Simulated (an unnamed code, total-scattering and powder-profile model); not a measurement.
**What does this PDF say?**

The sample is crystalline Cu3HgS4. Simulated PDF in the usual small-box form: Gaussian pair peaks weighted by bi bj/⟨b⟩² (atomic numbers for X-rays), the baseline −4πρ₀r, resolution damping and a Fourier cut at Qmax. Settings: neutron weights, Uiso Hg 0.0034, Cu 0.0054, S 0.0055 Å², Qmax 40 Å⁻¹, Qdamp 0.02 Å⁻¹, Qbroad 0.01 Å⁻¹, δ₂ 2 Å², r up to 15.0 Å.

```text
 0.90  -0.58   1.00  -0.64   1.10  -0.70   1.20  -0.77
 1.30  -0.83   1.40  -0.90   1.50  -0.96   1.60  -1.02
 1.70  -1.09   1.80  -1.15   1.90  -1.21   2.00  -1.27
 2.10  -1.02   2.20   0.88   2.30   2.45   2.40   0.77
 2.50   0.59   2.60  -0.46   2.70  -1.58   2.80  -1.78
 2.90  -1.85   3.00  -1.92   3.10  -1.98   3.20  -2.04
 3.30  -2.05   3.40  -1.93   3.50  -1.67   3.60   0.13
 3.70   5.79   3.80  10.51   3.90   7.77   4.00   1.21
 4.10  -1.75   4.20  -1.67   4.30  -0.08   4.40   1.89
 4.50   2.81   4.60   1.23   4.70  -1.58   4.80  -2.83
 4.90  -3.09   5.00  -3.12   5.10  -2.86   5.20  -2.04
 5.30  -0.47   5.40   1.03   5.50  -0.03   5.60  -1.50
 5.70  -0.98   5.80   0.05   5.90  -0.29   6.00  -1.54
 6.10  -2.61   6.20  -3.34   6.30  -3.38   6.40  -1.26
 6.50   5.35   6.60  12.25   6.70   8.24   6.80   1.01
 6.90  -0.38   7.00  -0.05   7.10  -0.90   7.20  -2.54
 7.30  -3.85   7.40  -4.05   7.50  -1.39   7.60   3.76
 7.70   3.11   7.80  -0.21   7.90  -0.45   8.00  -0.12
 8.10  -1.00   8.20  -2.32   8.30  -2.59   8.40   0.49
 8.50   6.14   8.60   5.98   8.70   0.34   8.80  -1.89
 8.90  -2.87   9.00  -4.14   9.10  -4.63   9.20  -3.64
 9.30  -2.28   9.40  -1.81   9.50  -1.51   9.60  -1.24
 9.70  -1.66   9.80  -2.22   9.90   0.39  10.00   8.77
10.10  14.11  10.20   9.76  10.30   4.35  10.40   1.08
10.50  -1.76  10.60  -3.91  10.70  -4.08  10.80  -3.29
10.90  -3.64  11.00  -4.55  11.10  -4.82  11.20  -4.04
11.30  -0.49  11.40   5.02  11.50   6.20  11.60   2.53
11.70  -0.82  11.80  -2.29
```
(pairs of r in Å and G in Å⁻²)

Q: Which pairs make the first peaks, at what distances and how many?

| maximum (Å) | G (Å⁻²) | heaviest pairs near it |
| --- | --- | --- |
| 2.29 | 2.5 | Cu–S 2.261 to 2.311 Å, 4 per Cu on average |
| 3.82 | 10.6 | Hg–Cu 3.726 to 3.895 Å, 10 per Hg on average; Cu–Cu 3.746 to 3.874 Å, 8 per Cu on average; Hg–Hg 3.811 Å, 2 per Hg on average |

Weights bi bj/⟨b⟩² an atom pair: Hg–Hg 4.62, Hg–Cu 2.81, Hg–S 1.04, Cu–Cu 1.71, Cu–S 0.63, S–S 0.23.

Further pairs under 3.3 Å, not among the heaviest above: Hg–S 2.503 Å, 2 per Hg; Hg–S 2.530 Å, 2 per Hg.

Below the shortest distance G follows −4πρ₀r with ρ₀ = 0.0509 Å⁻³, a slope of -0.639 Å⁻³. The cut at Qmax adds ripples of period 2π/Qmax = 0.16 Å.

The structure:

Space group Amm2 (no. 38), a = 3.8108 Å, b = 7.6913 Å, c = 10.7275 Å.

| site | atom | x | y | z |
| --- | --- | --- | --- | --- |
| 2a | Hg | 0 | 1/2 | 0.0093 |
| 4e | Cu | 1/2 | 0.2569 | 0.2516 |
| 2a | Cu | 0 | 1/2 | 0.4968 |
| 2b | S | 1/2 | 1/2 | 0.3748 |
| 4d | S | 0 | 0.7722 | 0.1373 |
| 2b | S | 1/2 | 1/2 | 0.8541 |

The structure is made up (other elements in a known structure type) and was relaxed with DFT (PBE) in that symmetry; it need not be stable.

Cost of the run (unnamed code, cell relaxation, PBE, spin-polarised, Cu3HgS4, 8 atoms, k-mesh 7×4×4, cutoff 420 eV): 2.7 min of wall time on 4 threads of Arm Neoverse V1, shared host.

[Logs are printed without paths, hosts, clocks, repeated set-up lines and the standing remarks that a program may print on its own settings, such as how far it seeks lower states.]

[A formula made up here can match a known compound.]
